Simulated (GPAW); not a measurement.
Entries from a set of simulations; values are calculated unless marked as measured.

```xyz
11
Lattice="9.000 0.000 0.000 0.000 9.000 0.000 0.000 0.000 22.200" Properties=species:S:1:pos:R:3 subject="The basis that the transmission of a Si chain with an Au atom bridging one bond needs" method="GPAW LCAO, PAW setups; Landauer transmission from Green's functions with principal layers (ASE), zero bias (and 1 further level or step)" program="GPAW 26.7.0" settings_of_one_run="DZP basis, PBE, grid spacing 0.2 Å, smearing width 0.1 eV, energies (-2, 2, 0.05) eV, broadening 0.0001 eV, 1×1×4 SCF mesh, 17 k-points along the leads, period 6.6 Å, temperature 200 K, bias (0.1, 0.2, 0.5, 1, 1.5, 2) V" cost="6 runs, 2.9 min in all on 1 thread of Arm Neoverse V1, shared host (the runs of this entry)" notes="The geometry was built from estimated bond lengths and not relaxed, so the numbers describe this model structure. The run had no spin polarisation, so a magnetic state, which chains and small molecules with open shells often have, wasn’t tested. Spin-orbit coupling is left out, which matters for the heavy atoms here. The currents use the zero-bias T(E) throughout, which holds only while the bias is small against the distance to the nearest feature." conductance="2.59 G₀" transmission_at_the_fermi_level_mean_of_the_spins="2.59" thermopower="about 0 (under 1.5 μV/K)"
Si    4.500    4.500    1.100
Si    4.500    4.500    3.300
Si    4.500    4.500    5.500
Si    4.500    4.500    7.700
Si    4.500    4.500    9.900
Au    6.512    4.500   11.100
Si    4.500    4.500   12.300
Si    4.500    4.500   14.500
Si    4.500    4.500   16.700
Si    4.500    4.500   18.900
Si    4.500    4.500   21.100
```

[Logs are printed without paths, hosts, clocks, repeated set-up lines and the standing remarks that a program may print on its own settings, such as how far it seeks lower states.]

[Hosts, paths, dates, database ids (printed as entryN), source tags and the programs' standing remarks are cut or masked in the printed files.]
